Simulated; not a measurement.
## One crystal, many levels of theory: Ga2S3 (alpha (ferroelectric) quintuple layer)

Aim: the gap of Ga2S3 (alpha (ferroelectric) quintuple layer) at several levels of theory on one structure, with the time that each takes.

Method: density functionals, hybrids and G0W0, plane waves, PAW.

### 1. The structure

The cell holds 5 atoms: 3 S and 2 Ga. Its edges and angles: a = 3.646 Å, b = 3.646 Å, c = 35.100 Å, α = 90.0°, β = 90.0°, γ = 120.0°. Vacuum lies along c.

The structure was relaxed with PBE. The runs that relaxed it are not among those shown. The Coulomb interaction is cut off across the vacuum.

The logs state that the PAW files were generated under PBE.

### 2. PBE on the 6×6×1 mesh

Levels along a band path and on the mesh show where this functional puts the band edges.

This step: DFT, PBE, plane waves, PAW; PAW set soft_1.

input.yaml reads:

```yaml
crystal:
  lattice:
    - [3.6458057, 0.0, 0.0]
    - [-1.82290285, 3.1573603534, 0.0]
    - [0.0, 0.0, 35.1]
  atoms:
    - { symbol: S, position: [0.0, 0.0, 0.5847783428] }
    - { symbol: Ga, position: [0.3333333333, 0.6666666667, 0.5548184617] }
    - { symbol: S, position: [0.3333333333, 0.6666666667, 0.4916661319] }
    - { symbol: Ga, position: [0.6666666667, 0.3333333333, 0.4476090537] }
    - { symbol: S, position: [0.0, 0.0, 0.4152216572] }
  periodic: [true, true, false]
kpoints:
  mp_grid: { grid: [6, 6, 1] }
  band_path:
    path:
      - [0, 0, 0]
      - [0.5, 0, 0]
      - [0.3333333333333, 0.3333333333333, 0]
      - [0, 0, 0]
    npoints: 10
hamiltonian:
  xc: pbe
  pseudopotentials: { kind: paw, paw: { folder: soft_1 } }
scf:
  occupations: { method: fermi_dirac, width: 0.02 }
  n_extra_bands: 5
output:
  eigenvalues: true
  write_density: true
  write_potential: true
  elf: true
  volumetric_format: npy
```

On the command line:

```
> dft run input.yaml --threads 4 --pin off --max-ram 17510MiB --backend cpu --events-out ev --progress --plain --runs-dir out
```

Numbers of over 12 decimals in the logs are rounded to 6 here.

The program printed:

```text
scf.n_extra_bands = 5 over 22 filled bands (N_el = 44.0): the run solves 27 bands
Engine: dft, aarch64-unknown-linux-gnu
Pseudopotentials: kind: paw
Pseudopotential: S, paw, valence charge 6, recommended cutoff 420 eV (normal), soft_1/S.paw
Pseudopotential: Ga, paw, valence charge 13, recommended cutoff 420 eV (normal), soft_1/Ga.paw
Functional definition: PBE
  parameter kappa = 0.804
  parameter beta = 0.066725
  exchange = pbe_x(kappa = kappa, mu = beta*pi^2/3)
  correlation = pbe_c(beta = beta)
Crystal: 5 atoms, lattice volume = 404.040 Å³
Basis set: ecut = 420 eV, 7797 PW (Γ)
Bands: 27, of which v1, the nominal top of the filled ones, is band 22 counted from 1 (21 counted from 0)
Symmetry: 6 space group operations
Space group: P3m1 (ITA 156), of the structure as read, at distance tolerance 7.4e-5 Å
k-points: 7 of 36 (time reversal used)
Non-local potential: S, projectors of the file, l = 0: 2, l = 1: 2, l = 2: 1
Non-local potential: Ga, projectors of the file, l = 0: 2, l = 1: 2, l = 2: 3, l = 3: 1
PAW form: soft (Blöchl's): semilocal exchange-correlation on the pseudo side does not see the compensation charge
PAW one-centre angular grid: S, 110 points (default); XC on 64 Gauss nodes
PAW one-centre angular grid: Ga, 590 points (default); XC on 64 Gauss nodes
Initial density: superposition of atomic densities (neutral atoms: chi_scale 0, normalization atom)
Initial wavefunctions: pseudopotential atomic-orbital guess
Functional: x = pbe(κ = 0.804, μ = 0.219515), c = pbe(β = 0.066725)
SCF iter   1: F=—  HF=-10276.095305 eV  |F-HF|=—  |Δ(HF+E_count)|=         —  Δρ=2.53e-2  dr2=3.52e0  ethr=3.10e-3  ⟨swp⟩=14.9  Hψ=1512  notcnv=0
preconditioner: auto → Resta (q_TF=auto, 1.885 Å⁻¹)  ε∞=1.9  [insulator: Δε(μ)=2.481 eV  Ē_g=13.289 eV  σ=0.020 eV  W_gap=1.00  n_scr=20 (ndim 8)  ℏωp=12.3 eV  f_vac=0.721  D(μ)=0.00/eV (n_scr^D=0)  ε∞_Penn≈1.9  vacuum switching on, ρ_ref=1.3e-2 e/Å³]
SCF iter   2: F=—  HF=-10275.443927 eV  |F-HF|=—  |Δ(HF+E_count)|=   6.51e-1  Δρ=1.27e-2  dr2=2.40e0  ethr=3.10e-3  ⟨swp⟩=5.1  Hψ=532  notcnv=0  defer=7
SCF iter   3: F=—  HF=-10275.465162 eV  |F-HF|=—  |Δ(HF+E_count)|=   2.12e-2  Δρ=9.41e-3  dr2=2.14e0  ethr=3.10e-3  ⟨swp⟩=4.4  Hψ=350  notcnv=0  defer=6
SCF iter   4: F=—  HF=-10275.246593 eV  |F-HF|=—  |Δ(HF+E_count)|=   2.19e-1  Δρ=4.46e-3  dr2=7.69e-2  ethr=3.10e-3  ⟨swp⟩=3.4  Hψ=305  notcnv=0  defer=7
SCF iter   5: F=—  HF=-10275.242295 eV  |F-HF|=—  |Δ(HF+E_count)|=   4.30e-3  Δρ=1.08e-3  dr2=8.22e-3  ethr=1.75e-4  ⟨swp⟩=4.4  Hψ=447  notcnv=0  defer=7
SCF iter   6: F=—  HF=-10275.242104 eV  |F-HF|=—  |Δ(HF+E_count)|=   1.91e-4  Δρ=3.40e-4  dr2=1.44e-3  ethr=1.87e-5  ⟨swp⟩=4.9  Hψ=434  notcnv=0  defer=7
SCF iter   7: F=—  HF=-10275.241940 eV  |F-HF|=—  |Δ(HF+E_count)|=   1.64e-4  Δρ=1.45e-4  dr2=6.64e-5  ethr=3.28e-6  ⟨swp⟩=3.3  Hψ=350  notcnv=0  defer=7
SCF iter   8: F=—  HF=-10275.242007 eV  |F-HF|=—  |Δ(HF+E_count)|=   6.74e-5  Δρ=3.82e-5  dr2=1.94e-5  ethr=1.51e-7  ⟨swp⟩=3.4  Hψ=470  notcnv=0  defer=7
SCF iter   9: F=—  HF=-10275.242009 eV  |F-HF|=—  |Δ(HF+E_count)|=   1.96e-6  Δρ=1.63e-5  dr2=1.45e-6  ethr=4.40e-8  ⟨swp⟩=2.1  Hψ=354  notcnv=0  defer=7
SCF iter  10: F=—  HF=-10275.242010 eV  |F-HF|=—  |Δ(HF+E_count)|=   8.28e-7  Δρ=6.59e-6  dr2=2.16e-7  ethr=3.29e-9  ⟨swp⟩=3.0  Hψ=429  notcnv=0  defer=7
SCF iter  11: F=-10275.242010 eV  HF=-10275.242010 eV  |F-HF|=3.87e-9  |Δ(HF+E_count)|=   9.31e-8  Δρ=1.43e-6  dr2=1.60e-8  ethr=2.27e-10  ⟨swp⟩=16.9  Hψ=970  notcnv=0
SCF 1 converged in 11 iterations: F = -10275.242010 eV  dr2 = 1.60e-8
[...]
NSCF: frozen V_eff on 31 k-points
WARN: The output density's exchange-correlation potential varies sharply where the density is thin. Do not read a vacuum level from v_tot or v_xc, or from such a field of the output density. On a cell that repeats whose density bears no net charge and no dipole along the vacuum's axis use v_es (v_loc + v_h of the components); under efield.dipole_correction with no amplitude use v_es + v_field, which holds any externa [...]
SCF converged after 11 iterations
Free energy (F): -10275.242010 eV
Harris-Foulkes:  -10275.242010 eV  (|F-HF|=3.87e-9)
Internal energy: -10275.242010 eV  (E = F + TS)
E sigma→0 (E₀):  -10275.242010 eV
Fermi energy:    -5.279581 eV
--- Per-component energies (eV) ---
  E_band       = -684.335845
  E_kinetic    = 537.954787
  E_local      = -98898.530027  (includes V_loc(G=0)·N_el)
  E_nonlocal   = -78.545577
  E_hartree    = 49482.721977
  E_xc         = -390.831538
  E_vxc        = -356.891634  (∫ρ·V_xc dr)
  E_paw        = -5814.806681  (= ΣΔE_a)
  E_vpaw       = -853.771655  (= ΣTr[D̂ρ^β])
  E_aug_tail   = -0.000422  (compensation charges beyond the density's cutoff)
  E_ewald      = 44886.795469
  E_smearing   = -0.000000  (= −TS)
  E_closure    = -0.000000  (closes the sum)
  Σ components = -10275.242010   (vs F -10275.242010, Δ=0.00e0)
--- Band table (eV; the first three rows and the last of 7) ---
  k-point 0: bands = [... 18 lower, -6.4486, -6.4486, -6.3178, -6.3178, -4.4746, -3.2067, -1.6441 (-1.6441°), -1.1248, ... 1 higher]
  k-point 1: bands = [... 18 lower, -7.2608, -7.1446, -6.8269, -6.1204, -3.5697, -2.7254, -1.8003 (-1.8003°), -0.8297, ... 1 higher]
  k-point 2: bands = [... 18 lower, -7.9891, -7.8760, -6.9382, -6.2622, -3.9867, -3.4186, -2.3134, -0.6630, ... 1 higher]
  k-point 6: bands = [... 18 lower, -8.7531, -8.4566, -7.9700, -6.4649, -3.5364, -2.8322, -1.3622, -0.3731, ... 1 higher]
  ° read free of the cell's end (the report's vacuum.weakly_bound_levels)
```

It took 7 s on 4 threads of Arm Neoverse V2, shared host; peak memory 0.63 GiB.

This step gave:

* filled bands: 22
* gap: 1.646 eV
* valence top at: k = (0.150, 0.000, 0.000)
* conduction bottom at: Γ
* least direct gap: 1.843 eV
* cell height: 35.1 Å
* thickness between outer atoms: 5.951 Å
* ionisation potential (top face): 5.426 eV
* electron affinity (top face): 3.780 eV

Over mesh and path the gap is 1.646 eV, from k = (0.150, 0.000, 0.000) to k = Γ. The least direct gap found is 1.843 eV, at k = Γ. The program's warnings for this run: xc potential rough in thin density.

### 3. PBE+SOC on the 9×9×1 mesh

This run has two-component orbitals with spin-orbit coupling.

This step: DFT, PBE with spin-orbit coupling, plane waves, PAW; PAW set soft_1.

Edit input.yaml of step 2 so:

```diff
@@ -13,3 +13,3 @@
 kpoints:
-  mp_grid: { grid: [6, 6, 1] }
+  mp_grid: { grid: [9, 9, 1] }
   band_path:
@@ -23,11 +23,10 @@
   xc: pbe
-  pseudopotentials: { kind: paw, paw: { folder: soft_1 } }
+  pseudopotentials: { kind: paw_fr, paw: { folder: soft_1 } }
 scf:
-  occupations: { method: fermi_dirac, width: 0.02 }
-  n_extra_bands: 5
+  occupations: { method: fixed }
+  n_extra_bands: 10
+magnetization:
+  noncollinear: true
+  spin_orbit: true
 output:
   eigenvalues: true
-  write_density: true
-  write_potential: true
-  elf: true
-  volumetric_format: npy
```

The program printed:

```text
[...]
non-collinear run that drives no moment, with spin-orbit: no starting moment large enough to seed its density (crystal.atoms[].spin), no starting occupations that ask for one, no magnetisation constraint and no magnetic field, so the semilocal B_xc is pinned to zero
Crystal: 5 atoms, lattice volume = 404.040 Å³
Basis set: ecut = 420 eV, 7797 PW (Γ)
Bands: 54, of which v1, the nominal top of the filled ones, is band 44 counted from 1 (43 counted from 0)
Symmetry: 6 space group operations + 6 with time reversal
[...]
k-points: 12 of 81 (time reversal used)
Projection manifold: j_resolved (fully-relativistic pseudo-atomic orbitals)
[...]
site 1: m = (+0.0000, +0.0000, +0.0000) μB, |m| = 0.0000 μB  (R = 0.91 Å)
  site 2: m = (+0.0000, +0.0000, +0.0000) μB, |m| = 0.0000 μB  (R = 0.91 Å)
  site 3: m = (+0.0000, +0.0000, +0.0000) μB, |m| = 0.0000 μB  (R = 0.99 Å)
  site 4: m = (+0.0000, +0.0000, +0.0000) μB, |m| = 0.0000 μB  (R = 0.99 Å)
Free energy (F): -10275.426077 eV
[...]
Internal energy: -10275.426077 eV  (E = F + TS)
E sigma→0 (E₀):  -10275.426077 eV
Fermi energy:    -6.140944 eV
[...]
--- Band table (eV; the first three rows and the last of 12) ---
  k-point 0: bands = [... 40 lower, -6.3494, -6.3494, -6.2914, -6.2914, -4.4767, -4.4767, -3.2089, -3.2089, ... 6 higher]
  k-point 1: bands = [... 40 lower, -6.6058, -6.5924, -6.1411, -6.1409, -3.8858, -3.8800, -2.7759, -2.7558, ... 6 higher]
  k-point 2: bands = [... 40 lower, -6.9189, -6.8951, -6.1502, -6.1501, -3.5587, -3.5520, -2.9125, -2.9047, ... 6 higher]
  k-point 11: bands = [... 40 lower, -7.9829, -7.9624, -6.4748, -6.4607, -3.5420, -3.5355, -2.8441, -2.8248, ... 6 higher]
  ° read free of the cell's end (the report's vacuum.weakly_bound_levels)
[key lines of the parts left out:]
SCF converged after 11 iterations
Magnetization: |M| = 0.0000 μB,  M = (+0.0000, +0.0000, +0.0000) μB
```

Elapsed: 62 s, on 4 threads; peak memory 1.9 GiB; 4 min of CPU time.

This step gave:

* filled bands: 44
* gap: 1.646 eV
* valence top at: k = (0.150, 0.000, 0.000)
* conduction bottom at: Γ
* least direct gap: 1.815 eV
* cell height: 35.1 Å
* thickness between outer atoms: 5.951 Å
* ionisation potential (top face): 5.428 eV
* electron affinity (top face): 3.782 eV

Over mesh and path the gap is 1.646 eV, from k = (0.150, 0.000, 0.000) to k = Γ. The least direct gap found is 1.815 eV, at k = Γ. On the 9×9×1 mesh alone the same run gives 1.664 eV, so that mesh misses an edge of PBE+SOC: 1.664 − 1.646 = +0.018 eV. PBE+SOC against PBE: 1.646 − 1.646 = +0.000 eV. The runs also differ in mesh (6×6×1 and 9×9×1), so how much of this comes from spin-orbit coupling alone is not known.

### 4. r2SCAN on the 9×9×1 mesh

r2SCAN is a meta-GGA: it depends on the kinetic-energy density as well as on the density and its gradient.

This step: DFT, r2SCAN, plane waves, PAW; PAW set soft_1.

input.yaml, the sections that differ from step 3:

```yaml
kpoints:
  mp_grid: { grid: [9, 9, 1] }
  band_path:
    path:
      - [0.0, 0.0, 0.0]
      - [0.5, 0.0, 0.0]
      - [0.3333333333, 0.3333333333, 0.0]
      - [0.15, 0.0, 0.0]
    npoints: 1
hamiltonian:
  xc: r2scan
  pseudopotentials: { kind: paw, paw: { folder: soft_1 } }
scf:
  occupations: { method: fixed }
  n_extra_bands: 5
# crystal, output: as in step 3
# magnetization: removed
```

The program printed:

```text
[...]
Crystal: 5 atoms, lattice volume = 404.040 Å³
Basis set: ecut = 500 eV, 10363 PW (Γ), exchange–correlation on 108×108×1024 points (64 copies of the dense FFT grid, shifted against one another)
Bands: 27, of which v1, the nominal top of the filled ones, is band 22 counted from 1 (21 counted from 0)
Symmetry: 6 space group operations
[...]
k-points: 12 of 81 (time reversal used)
[...]
k-point 1: bands = [... 18 lower, -7.3767, -7.1816, -6.9080, -6.4448, -3.7410, -2.5531 (-2.5531°), -1.5187 (-1.5187°), -0.8011, ... 1 higher]
  k-point 2: bands = [... 18 lower, -7.8930, -7.7498, -7.1999, -6.4546, -3.4609, -2.7756, -1.8116 (-1.8116°), -0.4142, ... 1 higher]
  k-point 11: bands = [... 18 lower, -9.1295, -8.8515, -8.3053, -6.7524, -3.5154, -2.7342, -1.2424, -0.2024, ... 1 higher]
  ° read free of the cell's end (the report's vacuum.weakly_bound_levels)
[key lines of the parts left out:]
SCF converged after 10 iterations
Free energy (F): -10301.606592 eV
Fermi energy:    -6.444813 eV
```

It took 12 s on 4 threads; peak memory 1.2 GiB; 43 s of CPU time.

This step gave:

* gap: 2.108 eV
* valence top at: k = (0.150, 0.000, 0.000)
* conduction bottom at: Γ
* least direct gap: 2.323 eV
* ionisation potential (top face): 5.652 eV
* electron affinity (top face): 3.545 eV

Over mesh and listed points the gap is 2.108 eV, from k = (0.150, 0.000, 0.000) to k = Γ. The least direct gap found is 2.323 eV, at k = Γ. On the 9×9×1 mesh alone the same run gives 2.127 eV, so that mesh misses an edge of r2SCAN: 2.127 − 2.108 = +0.019 eV. r2SCAN against PBE: 2.108 − 1.646 = +0.462 eV. The runs also differ in mesh (6×6×1 and 9×9×1) and plane-wave cutoff (420 eV and 500 eV), so how much of this comes from the functional alone is not known.

### 5. HSE06 on the 6×6×1 mesh

HSE06 mixes in a quarter of exact exchange at short range.

This step: DFT, HSE06, plane waves, PAW; PAW set soft_1.

Edit input.yaml of step 4 so:

```diff
@@ -13,3 +13,3 @@
 kpoints:
-  mp_grid: { grid: [9, 9, 1] }
+  mp_grid: { grid: [6, 6, 1] }
   band_path:
@@ -22,3 +22,3 @@
 hamiltonian:
-  xc: r2scan
+  xc: hse06
   pseudopotentials: { kind: paw, paw: { folder: soft_1 } }
@@ -27,2 +27,3 @@
   n_extra_bands: 5
+  convergence: { dr2_threshold: 1.0e-10 }
 output:
```

The program printed:

```text
[...]
davidson cushion auto → on  (no smearing: the cushion is to keep the highest requested band from converging to the state above it; pin scf.eigensolver.cushion to override)
Crystal: 5 atoms, lattice volume = 404.040 Å³
Basis set: ecut = 420 eV, 7797 PW (Γ)
Bands: 27, of which v1, the nominal top of the filled ones, is band 22 counted from 1 (21 counted from 0)
Symmetry: 6 space group operations
[...]
k-points: 7 of 36 (time reversal used)
[...]
k-point 0: bands = [... 18 lower, -7.0930, -7.0930, -6.9837, -6.9837, -4.1607, -2.7507, -1.3284, -1.0407, ... 1 higher]
  k-point 1: bands = [... 18 lower, -7.9687, -7.8582, -7.5270, -6.7603, -3.2019, -2.2862, -1.4620, -0.6475, ... 1 higher]
  k-point 2: bands = [... 18 lower, -8.8118, -8.6538, -7.6321, -6.9219, -3.6935, -3.0587, -2.0086, -0.2874, ... 1 higher]
  k-point 6: bands = [... 18 lower, -9.6389, -9.3729, -8.7004, -7.1480, -3.2565, -2.3958, -0.9253, 0.0272, ... 1 higher]
  the weakly bound empty levels are not read free of the cell's end (exact_exchange)
[key lines of the parts left out:]
Free energy (F): -10277.978494 eV
Fermi energy:    -6.760296 eV
```

Elapsed: 1.8 min, on 4 threads; peak memory 5.6 GiB; 6.7 min of CPU time.

This step gave:

| Quantity | Value |
| --- | --- |
| gap | 2.599 eV |
| valence top at | k = (0.150, 0.000, 0.000) |
| conduction bottom at | Γ |
| least direct gap | 2.823 eV |
| ionisation potential (top face) | 5.957 eV |
| electron affinity (top face) | 3.358 eV |
| exact-exchange fraction | 0.25 |

Over mesh and listed points the gap is 2.599 eV, from k = (0.150, 0.000, 0.000) to k = Γ. The least direct gap found is 2.823 eV, at k = Γ. HSE06 against PBE: 2.599 − 1.646 = +0.953 eV, with the same mesh, files and cutoff, and both edges at the same k points. The program's warnings for this run: metallic iterate.

### 6. PBE0 on the 6×6×1 mesh

PBE0 mixes in a quarter of exact exchange at all distances.

This step: DFT, PBE0, plane waves, PAW; PAW set soft_1.

Edit input.yaml of step 5 so:

```diff
@@ -22,3 +22,3 @@
 hamiltonian:
-  xc: hse06
+  xc: pbe0
   pseudopotentials: { kind: paw, paw: { folder: soft_1 } }
@@ -27,4 +27,7 @@
   n_extra_bands: 5
-  convergence: { dr2_threshold: 1.0e-10 }
 output:
   eigenvalues: true
+  write_density: true
+  write_potential: true
+  elf: true
+  volumetric_format: npy
```

The program printed:

```text
[...]
Crystal: 5 atoms, lattice volume = 404.040 Å³
Basis set: ecut = 420 eV, 7797 PW (Γ)
Bands: 27, of which v1, the nominal top of the filled ones, is band 22 counted from 1 (21 counted from 0)
Symmetry: 6 space group operations
[...]
k-points: 7 of 36 (time reversal used)
[...]
k-point 0: bands = [... 18 lower, -7.4620, -7.4620, -7.3434, -7.3434, -3.8433, -2.4215, -1.0316, -0.8106, ... 1 higher]
  k-point 1: bands = [... 18 lower, -8.3462, -8.2322, -7.9060, -7.1224, -2.8645, -1.9389, -1.1177, -0.4409, ... 1 higher]
  k-point 2: bands = [... 18 lower, -9.1986, -9.0345, -8.0137, -7.2894, -3.3589, -2.7112, -1.6565, 0.0565, ... 1 higher]
  k-point 6: bands = [... 18 lower, -10.0412, -9.7726, -9.0828, -7.5268, -2.9108, -2.0382, -0.5531, 0.3921, ... 1 higher]
  the weakly bound empty levels are not read free of the cell's end (exact_exchange)
[key lines of the parts left out:]
Free energy (F): -10278.626018 eV
Fermi energy:    -7.122390 eV
```

The job ended after 1.7 min (4 threads; peak memory 5.6 GiB).

Numbers from this step:

```
gap                             : 3.278 eV
valence top at                  : k = (0.150, 0.000, 0.000)
conduction bottom at            : Γ
least direct gap                : 3.500 eV
ionisation potential (top face) : 6.311 eV
electron affinity (top face)    : 3.033 eV
exact-exchange fraction         : 0.25
```

Over mesh and listed points the gap is 3.278 eV, from k = (0.150, 0.000, 0.000) to k = Γ. The least direct gap found is 3.500 eV, at k = Γ. PBE0 against HSE06: 3.278 − 2.599 = +0.679 eV, with the same mesh, files and cutoff, and both edges at the same k points. The program's warnings for this run: metallic iterate; xc potential rough in thin density.

(Part 1 of 2 ends here.)

[Paths, hosts, dates, memory and timing lines, banners, echoed tables and standing remarks are left out of the program output.]

[Logs are printed without paths, hosts, clocks, repeated set-up lines and the standing remarks that a program may print on its own settings, such as how far it seeks lower states.]

[Runs of the session that timed out or met a known fault of the program may be left out.]

[Cells called generated may have been cut or substituted from an entry of the Crystallography Open Database or the Materials Project.]

[Hosts, paths, dates, database ids (printed as entryN), source tags and the programs' standing remarks are cut or masked in the printed files.]
